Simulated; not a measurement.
# CaSnBH (built on the sites of a database entry of SrGaSnH): phonons up a ladder of methods, part 2 of 4

Wanted: the same phonon run on CaSnBH (built on the sites of a database entry of SrGaSnH) at several levels of theory.

DFT PBEsol, scalar-relativistic, plane waves, PAW (the session's first sound run).

So far. Step 4 (Relaxing to small forces for the phonons): The largest force component left is 0.48 meV/Å and the pressure is 0.002 GPa, within the tolerances set. The cell now holds 15.57 Å³/atom.

The structure was built from a prototype and need not be the compound's stable phase.

In doubt: the program warns that the response may not be converged on this k-mesh (steps 5, 7), which bears on the force constants and all frequencies.

## 5. Phonons at this level, cutoff 420 eV, k-mesh 9×9×6

Phonons at the base level, against which the other rungs are read.

Input file input.yaml:

```yaml
crystal:
  lattice:
    - [3.8593499208, 2.6996e-06, 0.0]
    - [-1.9296772983, 3.3422937237, 0.0]
    - [0.0, 0.0, 4.8270948958]
  atoms:
    - { symbol: Ca, position: [0.0, 0.0, -0.0352868776] }
    - { symbol: B, position: [0.6666666667, 0.3333333333, 0.6448854952] }
    - { symbol: Sn, position: [0.3333333333, 0.6666666667, 0.4711653313] }
    - { symbol: H, position: [0.6666666667, 0.3333333333, 0.9085360509] }
kpoints:
  mp_grid: { grid: [9, 9, 6] }
hamiltonian:
  xc: pbesol
scf:
  occupations: { method: fixed }
output:
  eigenvalues: true
phonons:
  method: dfpt
  dielectric: true
  rigid_motions: translations
```

Command:

```sh
> dft run input.yaml --threads 8 --pin off --max-ram 14336MiB --backend cpu --events-out ev --progress --plain --runs-dir out
```

Numbers of over 12 decimals in the logs are rounded to 6 here.

What it wrote:

```text
[...]
Crystal: 4 atoms, lattice volume = 62.265 Å³
Basis set: ecut = 420 eV, 1229 PW (Γ), exchange–correlation on 54×54×72 points (8 copies of the dense FFT grid, shifted against one another)
Bands: 18, of which v1, the nominal top of the filled ones, is band 14 counted from 1 (13 counted from 0)
Symmetry: 6 space group operations
k-points: 140 of 486 (irreducible under 2 space group operations, time reversal used)
[...]
SCF iter   1: F=—  HF=-7912.972716 eV  |F-HF|=—  |Δ(HF+E_count)|=         —  Δρ=6.11e-3  dr2=4.00e-2  ethr=1.77e-3  ⟨swp⟩=4.9  Hψ=11540  notcnv=0  defer=267
[...]
SCF iter   9: F=-7912.961698 eV  HF=-7912.961698 eV  |F-HF|=4.55e-12  |Δ(HF+E_count)|=  3.18e-11  Δρ=1.23e-7  dr2=1.01e-11  ethr=1.00e-12  ⟨swp⟩=9.7  Hψ=17230  notcnv=0
SCF 1 converged in 9 iterations: F = -7912.961698 eV  dr2 = 1.01e-11
[...]
NSCF: frozen V_eff on 4 k-points
DFPT response loops at Γ: preconditioner auto → Resta (q_TF=auto, 2.388 Å⁻¹)  ε∞=7.4 (no band partly filled); β = 1.00, the filter's whole step (`scf.mixing.beta` (0.50) is not read by the response loops at its default; to damp them type it under 1.00, their step now; it binds the ground state too); Broyden in place of MSR1
── the response to a field inside a basis, on 10×10×6 k-points: an SCF that follows is theirs, and a resumed run solves both again ──
Bands: 15, of which v1, the nominal top of the filled ones, is band 14 counted from 1 (13 counted from 0)
k-points: 165 of 600 (irreducible under 2 space group operations, time reversal used)
[...]
Eigensolver: Dense (165 Hₖ)
SCF iter   1: F=—  HF=-7912.959568 eV  |F-HF|=—  |Δ(HF+E_count)|=         —  Δρ=1.27e-4  dr2=1.92e-6  ethr=1.00e-1
[...]
SCF iter   3: F=-7912.959571 eV  HF=-7912.959571 eV  |F-HF|=2.82e-9  |Δ(HF+E_count)|=   1.14e-6  Δρ=3.29e-6  dr2=4.43e-9  ethr=1.94e-9
SCF 1 converged in 3 iterations: F = -7912.959571 eV  dr2 = 4.43e-9
[...]
WARN: field response: ε∞ stands inside a basis, on 10×10×6 points; the force constants stand on the 9×9×6 k-mesh, whose period is 11.93 times the interband length at k = (0.0000, 0.0000, -0.5000), direct gap 2.541 eV, under 14: take them and everything formed from them as unconverged, and compare with a denser kpoints.mp_grid
SCF converged after 9 iterations
Free energy (F): -7912.961698 eV
[...]
Internal energy: -7912.961698 eV  (E = F + TS)
E sigma→0 (E₀):  -7912.961698 eV
Fermi energy:    9.126618 eV
[...]
--- Band table (eV; the first three rows and the last of 140) ---
  k-point 0: bands = [... 10 lower, 3.0799, 7.2953, 8.7566, 8.7566, 11.6804, 12.6936, 12.6936, 12.9040]
  k-point 1: bands = [... 10 lower, 2.7169, 7.6825, 8.8372, 8.8372, 11.7695, 12.4482, 12.4482, 12.8752]
  k-point 2: bands = [... 10 lower, 2.0464, 8.4157, 9.0203, 9.0203, 11.8061, 12.0546, 12.0546, 12.7711]
  k-point 139: bands = [... 10 lower, 2.4809, 5.2168, 6.6495, 7.6232, 11.9139, 12.1770, 12.8091, 13.6464]
--- Phonons (Γ-DFPT): 8 representative perturbations + reference, on 140 of 486 k-points (Σ response iterations 24) ---
  k mesh reduced under 2 symmetry operations, with k and −k counted as one. Each operation leaves every solved perturbation unchanged. A smaller set is not considered because the run solves the response to a homogeneous field
  ASR residual: 9.581e-5 → 0.000e0 eV/Å²; symmetrization residual: 9.150e-5 eV/Å²
  ASR residual per site (eV/Å²): 2.85e-5 1.77e-5 9.58e-5 1.80e-5
  Γ frequencies (cm⁻¹): 0.00 0.00 0.00 172.23 172.23 213.34 382.47 483.19 483.19 1000.39 1000.39 2000.40
  ε∞ (high-frequency dielectric tensor):
       12.359504     0.000000    -0.000000
        0.000000    12.359504    -0.000000
       -0.000000    -0.000000    10.111144
  ε⁰ (static dielectric tensor: ions relaxed, cell fixed):
       14.920588     0.000000    -0.000000
        0.000000    14.920588    -0.000000
       -0.000000    -0.000000    14.087988
  ε⁰ − ε∞ (ionic part):
        2.561084    -0.000000     0.000000
       -0.000000     2.561084    -0.000000
        0.000000    -0.000000     3.976844
  softest optical mode at Γ: 172.23 cm⁻¹; the repairs (sum rule, projections) moved no ω² at Γ by more than (17.35 cm⁻¹)²
  Born effective charges Z* (e; rows j = field, columns β = displacement):
    site 0:
         1.86191   -0.00000   -0.00000
        -0.00000    1.86191   -0.00000
        -0.00000   -0.00000    2.10115
    site 1:
        -1.63896    0.00000    0.00000
         0.00000   -1.63896    0.00000
         0.00000    0.00000   -0.70255
    site 2:
         0.53872    0.00000   -0.00000
         0.00000    0.53872   -0.00000
        -0.00000   -0.00000   -0.25224
    site 3:
        -0.76167   -0.00000    0.00000
        -0.00000   -0.76167    0.00000
         0.00000    0.00000   -1.14636
  Z* charge neutrality: 3.064e-4 e pre-enforcement
  solved inside a basis spanned on kpoints, on 10×10×6 k-points, its susceptibility summed on 14×14×10: ε∞ is read to err by 4.1e-2, Z* by 1.5e-2 e (field_mesh: kpoints solves on kpoints); Z* is corrected for what the basis lacks
  optical modes at Γ without the LO–TO term, one row a degenerate level:
      ω (cm⁻¹)  modes    IR ((D/Å)²/amu)
        172.23      2             1.5370
        213.34      1             3.2584
        382.47      1             5.6033
        483.19      2            17.4070
       1000.39      2            23.1823
       2000.40      1            24.8233
  optical modes at Γ + LO–TO along q̂ = [1.0000, 0.0000, 0.0000]:
      ω (cm⁻¹)  modes    IR ((D/Å)²/amu)
        172.23      1             0.7685
        177.52      1             0.5779
        213.34      1             3.2584
        382.47      1             5.6033
        483.19      1             8.7035
        506.76      1             8.1254
       1000.39      1            11.5911
       1016.84      1            12.3598
       2000.40      1            24.8233
  optical modes at Γ + LO–TO along q̂ = [0.0000, 1.0000, 0.0000]:
      ω (cm⁻¹)  modes    IR ((D/Å)²/amu)
        172.23      1             0.7685
        177.52      1             0.5779
        213.34      1             3.2584
        382.47      1             5.6033
        483.19      1             8.7035
        506.76      1             8.1254
       1000.39      1            11.5911
       1016.84      1            12.3598
       2000.40      1            24.8233
  optical modes at Γ + LO–TO along q̂ = [0.0000, 0.0000, 1.0000]:
      ω (cm⁻¹)  modes    IR ((D/Å)²/amu)
        172.23      2             1.5370
        233.46      1             2.1252
        408.26      1             6.3615
        483.19      2            17.4070
       1000.39      2            23.1823
       2021.46      1            25.1983
```

Run time: 38 s. Hardware: 8 threads of Arm Neoverse V2, shared host; peak memory 0.97 GiB; 4.6 min of CPU time.

The column dr2 measures how far the density is from self-consistency, as an energy; F and HF (Harris–Foulkes) agree once it is small.

Numbers from this step:

```yaml
sum_rule_residual_before_enforcement: 9.58e-5 eV/Å²
miss_of_the_charge_sum_rule: 3.06e-4 e
estimated_error_of_the_dielectric_tensor: 0.04078
estimated_error_of_the_born_charges: 0.01545 e
point_group: 3m
highest_optical_mode_at_the_zone_centre_no_lo_to_term: 2000 cm⁻¹
lowest_optical_zone_centre_mode: 172.2 cm⁻¹
mean_high_frequency_dielectric_constant: 11.61
largest_born_charge_third_of_the_trace: 1.942 e
mean_static_dielectric_constant: 14.64
top_of_the_zone_centre_spectrum_with_the_field: 2021 cm⁻¹
```

Without the LO-TO term. Patterns of degenerate modes are one choice out of their space. The modes at Γ (shares of kinetic energy by element, %):

| mode | frequency (cm⁻¹) | symmetry | Ca % | B % | Sn % | H % |
| --- | --- | --- | --- | --- | --- | --- |
| 1 | 0.0 | acoustic | 23 | 6 | 70 | 1 |
| 2 | 0.0 | acoustic | 23 | 6 | 70 | 1 |
| 3 | 0.0 | acoustic | 23 | 6 | 70 | 1 |
| 4 | 172.2 | E | 74 | 0 | 26 | 0 |
| 5 | 172.2 | E | 74 | 0 | 26 | 0 |
| 6 | 213.3 | A1 | 77 | 2 | 21 | 0 |
| 7 | 382.5 | A1 | 0 | 84 | 9 | 7 |
| 8 | 483.2 | E | 2 | 92 | 5 | 1 |
| 9 | 483.2 | E | 2 | 92 | 5 | 1 |
| 10 | 1000.4 | E | 1 | 2 | 0 | 98 |
| 11 | 1000.4 | E | 1 | 2 | 0 | 98 |
| 12 | 2000.4 | A1 | 0 | 8 | 0 | 92 |

Displacements in mode 4 (172.2 cm⁻¹), the largest set to 1:
```
Ca1  0.00  1.00  0.00
B2   0.00 -0.01  0.00
Sn3  0.00 -0.34  0.00
H4   0.00  0.45  0.00
```

Displacements in mode 12 (2000.4 cm⁻¹), the largest set to 1:
```
Ca1  0.00  0.00  0.00
B2   0.00  0.00 -0.09
Sn3  0.00  0.00  0.00
H4   0.00  0.00  1.00
```

Optical modes at the zone centre, without and with the macroscopic field of the longitudinal modes; each column is sorted by frequency, so a row need not hold one and the same mode. Modes with and without the field, by row:

| rank among optical modes | no field (cm⁻¹) | q along (1, 0, 0) (cm⁻¹) | q along (0, 0, 1) (cm⁻¹) |
| --- | --- | --- | --- |
| 1 | 172.2 | 172.2 | 172.2 |
| 2 | 172.2 | 177.5 | 172.2 |
| 3 | 213.3 | 213.3 | 233.5 |
| 4 | 382.5 | 382.5 | 408.3 |
| 5 | 483.2 | 483.2 | 483.2 |
| 6 | 483.2 | 506.8 | 483.2 |
| 7 | 1000 | 1000 | 1000 |
| 8 | 1000 | 1017 | 1000 |
| 9 | 2000 | 2000 | 2022 |

High-frequency dielectric tensor:

```
12.36  0.00  0.00
 0.00 12.36  0.00
 0.00  0.00 10.11
```

Born charge (rows field, columns displacement) (e), principal values of the symmetric part by kind of site:

| atom | atoms with these values | low | middle | high | mean |
| --- | --- | --- | --- | --- | --- |
| Ca1 | 1 | 1.86 | 1.86 | 2.10 | 1.94 |
| B2 | 1 | -1.64 | -1.64 | -0.70 | -1.33 |
| Sn3 | 1 | -0.25 | 0.54 | 0.54 | 0.28 |
| H4 | 1 | -1.15 | -0.76 | -0.76 | -0.89 |

In full for Ca1:

```
1.86 0.00 0.00
0.00 1.86 0.00
0.00 0.00 2.10
```

Transverse modes. Lines of the infrared spectrum (strongest = 100):

| position (cm⁻¹) | label | relative intensity |
| --- | --- | --- |
| 172 | E | 6.2 |
| 213 | A1 | 13 |
| 382 | A1 | 23 |
| 483 | E | 70 |
| 1000 | E | 93 |
| 2000 | A1 | 100 |

Acoustic zeros apart, the lowest mode solved is real, 172 cm⁻¹.

The log warns of the k mesh: “the force constants stand on the 9×9×6 k-mesh, whose period is 11.93 times the interband length at k = (0.0000, 0.0000, -0.5000), direct gap 2.541 eV, under 14: take them and everything formed from them as unconverged”.

## 6. Relaxation at the next level, cutoff 420 eV, k-mesh 9×9×6

LDA is the simplest rung. It overbinds, so a smaller cell is to be expected. The cell is relaxed at this level first, starting from the base cell; the level goes from PBEsol, PAW to LDA, PAW.

This step: DFT LDA, scalar-relativistic, plane waves, PAW.

input.yaml: that of step 5 with these lines changed.

```diff
@@ -13,3 +13,3 @@
 hamiltonian:
-  xc: pbesol
+  xc: lda
 scf:
@@ -17,6 +17,9 @@
 output:
+  forces: true
+  stress: true
   eigenvalues: true
-phonons:
-  method: dfpt
-  dielectric: true
-  rigid_motions: translations
+relax:
+  adjacent_minimum: "off"
+  f_tol: 0.001
+  max_steps: 60
+  cell: { stress_tol: 0.01 }
```

What it wrote:

```text
[...]
Crystal: 4 atoms, lattice volume = 62.265 Å³
Basis set: ecut = 420 eV, 1229 PW (Γ)
Bands: 18, of which v1, the nominal top of the filled ones, is band 14 counted from 1 (13 counted from 0)
Symmetry: 6 space group operations
[...]
k-points: 62 of 486 (time reversal used)
[...]
cell:  # Å, volume = 59.9963 Å³
    - [3.821105, 2.672835295292626e-6, 6.6698753265607215e-18]
    - [-1.910555, 3.309173, 0]
    - [8.342365632221844e-18, 4.816474824010135e-18, 4.744781]
  atoms:
[...]
- { symbol: B, position: [0.666667, 0.333333, 0.644071] }
    - { symbol: Sn, position: [0.333333, 0.666667, 0.469181] }
    - { symbol: H, position: [0.666667, 0.333333, 0.910963] }
[key lines of the parts left out:]
SCF converged after 7 iterations
Free energy (F): -7818.820516 eV
Fermi energy:    9.373051 eV
P = ⅓ Tr σ = 0.0010 GPa (0.010 kbar)
```

It took 9.6 s on 8 threads; peak memory 0.5 GiB; 67 s of CPU time.

The steps of the relaxation:

| step | energy less that of the first step (eV) | largest force component (eV/Å) | pressure (GPa) | volume (Å³) |
| --- | --- | --- | --- | --- |
| 1 | 0.0000 | 0.0708 | -2.49 | 62.27 |
| 2 | 0.0281 | 0.6108 | 3.08 | 57.16 |
| 3 | -0.0155 | 0.1519 | -0.03 | 60.12 |
| 4 | -0.0179 | 0.0618 | -0.12 | 60.08 |
| 5 | -0.0181 | 0.0404 | 0.05 | 59.96 |
| 6 | -0.0183 | 0.0007 | 0.00 | 60.01 |
| 7* | -0.0173 | 0.0009 | -0.02 | 60.01 |
| 8 | -0.0173 | 0.0002 | 0.00 | 60.00 |
| 9* | -0.0173 | 0.0002 | 0.00 | 60.00 |

Relaxation steps marked * repeat the geometry before them on a plane-wave basis chosen anew for their cell, so energy and pressure can jump there. Relaxation step 2 was tried and not accepted.

Forces are held to the 6 operations that the run works with; a distortion that breaks them can't arise in this run.

| conventional cell, symmetrised | before | after | change |
| --- | --- | --- | --- |
| a (Å) | 3.859 | 3.821 | -1.0 % |
| b (Å) | 3.859 | 3.821 | -1.0 % |
| c (Å) | 4.827 | 4.745 | -1.7 % |
| volume (Å³/atom) | 15.57 | 15.00 | -3.6 % |

The atoms that moved most (Å, as changes of fractional coordinates times the final cell):

| atom | dx | dy | dz | length |
| --- | --- | --- | --- | --- |
| H4 | 0.000 | 0.000 | 0.012 | 0.012 |
| Sn3 | 0.000 | 0.000 | -0.009 | 0.009 |

Numbers from this step:

| Property | Result |
| --- | --- |
| pressure | 0.001008 GPa |
| gap on the k-mesh | 1.111 eV |
| volume per atom | 15.00 Å³ |
| direct gap on mesh | 1.931 eV |

The volume is 15.00 Å³/atom, -3.6 % against the base level.

## 7. Phonons at this level, cutoff 420 eV, k-mesh 9×9×6 (run 2)

Phonons at this level's own cell.

Input file input.yaml:

```yaml
crystal:
  lattice:
    - [3.8211052075, 2.6728e-06, 0.0]
    - [-1.9105549185, 3.3091728438, 0.0]
    - [0.0, 0.0, 4.744780912]
  atoms:
    - { symbol: Ca, position: [0.0, 0.0, -0.0349148009] }
    - { symbol: B, position: [0.6666666667, 0.3333333333, 0.6440710064] }
    - { symbol: Sn, position: [0.3333333333, 0.6666666667, 0.4691809313] }
    - { symbol: H, position: [0.6666666667, 0.3333333333, 0.910962863] }
kpoints:
  mp_grid: { grid: [9, 9, 6] }
hamiltonian:
  xc: lda
scf:
  occupations: { method: fixed }
output:
  eigenvalues: true
phonons:
  method: dfpt
  dielectric: true
  rigid_motions: translations
```

What it wrote:

```text
[...]
Crystal: 4 atoms, lattice volume = 59.996 Å³
Basis set: ecut = 420 eV, 1167 PW (Γ), exchange–correlation on 54×54×64 points (8 copies of the dense FFT grid, shifted against one another)
Bands: 18, of which v1, the nominal top of the filled ones, is band 14 counted from 1 (13 counted from 0)
Symmetry: 6 space group operations
k-points: 140 of 486 (irreducible under 2 space group operations, time reversal used)
[...]
optical modes at Γ + LO–TO along q̂ = [1.0000, 0.0000, 0.0000]:
      ω (cm⁻¹)  modes    IR ((D/Å)²/amu)
[...]
optical modes at Γ + LO–TO along q̂ = [0.0000, 1.0000, 0.0000]:
      ω (cm⁻¹)  modes    IR ((D/Å)²/amu)
[...]
optical modes at Γ + LO–TO along q̂ = [0.0000, 0.0000, 1.0000]:
      ω (cm⁻¹)  modes    IR ((D/Å)²/amu)
[...]
412.28      1             5.8633
        496.48      2            17.0653
       1018.23      2            21.7138
       2045.41      1            21.6093
[key lines of the parts left out:]
SCF converged after 9 iterations
Free energy (F): -7818.820516 eV
Fermi energy:    9.373051 eV
```

The job ended after 35 s (8 threads; peak memory 0.97 GiB).

Without the LO-TO term. Patterns of degenerate modes are one choice out of their space. Modes at Γ, with each element's share of the kinetic energy:

| mode | frequency (cm⁻¹) | symmetry | Ca % | B % | Sn % | H % |
| --- | --- | --- | --- | --- | --- | --- |
| 1 | 0.0 | acoustic | 23 | 6 | 70 | 1 |
| 2 | 0.0 | acoustic | 23 | 6 | 70 | 1 |
| 3 | 0.0 | acoustic | 23 | 6 | 70 | 1 |
| 4 | 178.7 | E | 74 | 0 | 26 | 0 |
| 5 | 178.7 | E | 74 | 0 | 26 | 0 |
| 6 | 219.5 | A1 | 76 | 2 | 22 | 0 |
| 7 | 388.1 | A1 | 0 | 84 | 9 | 7 |
| 8 | 496.5 | E | 2 | 92 | 5 | 1 |
| 9 | 496.5 | E | 2 | 92 | 5 | 1 |
| 10 | 1018.2 | E | 1 | 2 | 0 | 98 |
| 11 | 1018.2 | E | 1 | 2 | 0 | 98 |
| 12 | 2027.1 | A1 | 0 | 8 | 0 | 92 |

The highest optical mode at the zone centre (no LO-TO term) is 2027.1 cm⁻¹, +26.7 cm⁻¹ against the base run, at a volume -3.6 % from the base. Acoustic zeros apart, the lowest mode solved is real, 179 cm⁻¹.

The log warns of the k mesh: “the force constants stand on the 9×9×6 k-mesh, whose period is 12.17 times the interband length at k = (0.0000, 0.0000, -0.5000), direct gap 2.725 eV, under 14: take them and everything formed from them as unconverged”.

## 8. Relaxation at the next level, cutoff 420 eV, k-mesh 9×9×6 (run 2)

PBE is the common GGA; it tends to give cells a little large. The cell is relaxed at this level first, starting from the base cell; the level goes from PBEsol, PAW to PBE, PAW.

This step: DFT PBE, scalar-relativistic, plane waves, PAW.

Input file input.yaml:

```yaml
crystal:
  lattice:
    - [3.8593499208, 2.6996e-06, 0.0]
    - [-1.9296772983, 3.3422937237, 0.0]
    - [0.0, 0.0, 4.8270948958]
  atoms:
    - { symbol: Ca, position: [0.0, 0.0, -0.0352868776] }
    - { symbol: B, position: [0.6666666667, 0.3333333333, 0.6448854952] }
    - { symbol: Sn, position: [0.3333333333, 0.6666666667, 0.4711653313] }
    - { symbol: H, position: [0.6666666667, 0.3333333333, 0.9085360509] }
kpoints:
  mp_grid: { grid: [9, 9, 6] }
hamiltonian:
  xc: pbe
scf:
  occupations: { method: fixed }
output:
  forces: true
  stress: true
  eigenvalues: true
relax:
  adjacent_minimum: "off"
  f_tol: 0.001
  max_steps: 60
  cell: { stress_tol: 0.01 }
```

What it wrote:

```text
[...]
Crystal: 4 atoms, lattice volume = 62.265 Å³
Basis set: ecut = 420 eV, 1229 PW (Γ), exchange–correlation on 54×54×72 points (8 copies of the dense FFT grid, shifted against one another)
Bands: 18, of which v1, the nominal top of the filled ones, is band 14 counted from 1 (13 counted from 0)
Symmetry: 6 space group operations
[...]
k-points: 62 of 486 (time reversal used)
[...]
cell:  # Å, volume = 65.0598 Å³
    - [3.903094, 2.730186096986973e-6, -8.145966958145669e-18]
    - [-1.951550, 3.380177, 0]
    - [-1.0188591460208072e-17, -5.8823955246788966e-18, 4.931333]
  atoms:
[...]
- { symbol: B, position: [0.666667, 0.333333, 0.647709] }
    - { symbol: Sn, position: [0.333333, 0.666667, 0.473567] }
    - { symbol: H, position: [0.666667, 0.333333, 0.904644] }
[key lines of the parts left out:]
SCF converged after 7 iterations
Free energy (F): -8013.809924 eV
Fermi energy:    8.760497 eV
P = ⅓ Tr σ = 0.0021 GPa (0.021 kbar)
```

Run time: 12 s. Hardware: 8 threads; peak memory 0.5 GiB.

Relaxation path:

| step | energy less that of the first step (eV) | largest force component (eV/Å) | pressure (GPa) | volume (Å³) |
| --- | --- | --- | --- | --- |
| 1 | 0.0000 | 0.1624 | 2.73 | 62.27 |
| 2 | 0.0258 | 0.5567 | -1.90 | 68.46 |
| 3 | -0.0057 | 0.4057 | -0.97 | 65.56 |
| 4 | -0.0214 | 0.0850 | -0.19 | 65.26 |
| 5 | -0.0215 | 0.1108 | 0.03 | 65.16 |
| 6 | -0.0221 | 0.0145 | 0.02 | 65.03 |
| 7 | -0.0221 | 0.0017 | 0.01 | 65.04 |
| 8 | -0.0221 | 0.0001 | 0.00 | 65.04 |
| 9* | -0.0237 | 0.0002 | 0.02 | 65.04 |
| 10 | -0.0237 | 0.0001 | 0.00 | 65.06 |
| 11* | -0.0237 | 0.0001 | 0.00 | 65.06 |

Relaxation steps marked * repeat the geometry before them on a plane-wave basis chosen anew for their cell, so energy and pressure can jump there. Relaxation step 2 was tried and not accepted.

Forces are held to the 6 operations that the run works with; a distortion that breaks them can't arise in this run.

| conventional cell, symmetrised | before | after | change |
| --- | --- | --- | --- |
| a (Å) | 3.859 | 3.903 | +1.1 % |
| b (Å) | 3.859 | 3.903 | +1.1 % |
| c (Å) | 4.827 | 4.931 | +2.2 % |
| volume (Å³/atom) | 15.57 | 16.26 | +4.5 % |

The atoms that moved most (Å, as changes of fractional coordinates times the final cell):

| atom | dx | dy | dz | length |
| --- | --- | --- | --- | --- |
| H4 | 0.000 | 0.000 | -0.019 | 0.019 |
| B2 | 0.000 | 0.000 | 0.014 | 0.014 |
| Sn3 | 0.000 | 0.000 | 0.012 | 0.012 |
| Ca1 | 0.000 | 0.000 | -0.007 | 0.007 |

Final coordinates:

```xyz
4
Lattice="3.9031 0.0000 0.0000 -1.9515 3.3802 0.0000 0.0000 0.0000 4.9313" Properties=species:S:1:pos:R:3 pbc="T T T"
Ca    0.0000    0.0000   -0.1806
B     1.9515    1.1267    3.1941
Sn    0.0000    2.2535    2.3353
H     1.9515    1.1267    4.4611
```

The volume is 16.26 Å³/atom, +4.5 % against the base level.

(Part 2 of 4 ends here.)

[Logs are printed without paths, hosts, clocks, repeated set-up lines and the standing remarks that a program may print on its own settings, such as how far it seeks lower states.]

[Hosts, paths, dates, database ids (printed as entryN), source tags and the programs' standing remarks are cut or masked in the printed files.]
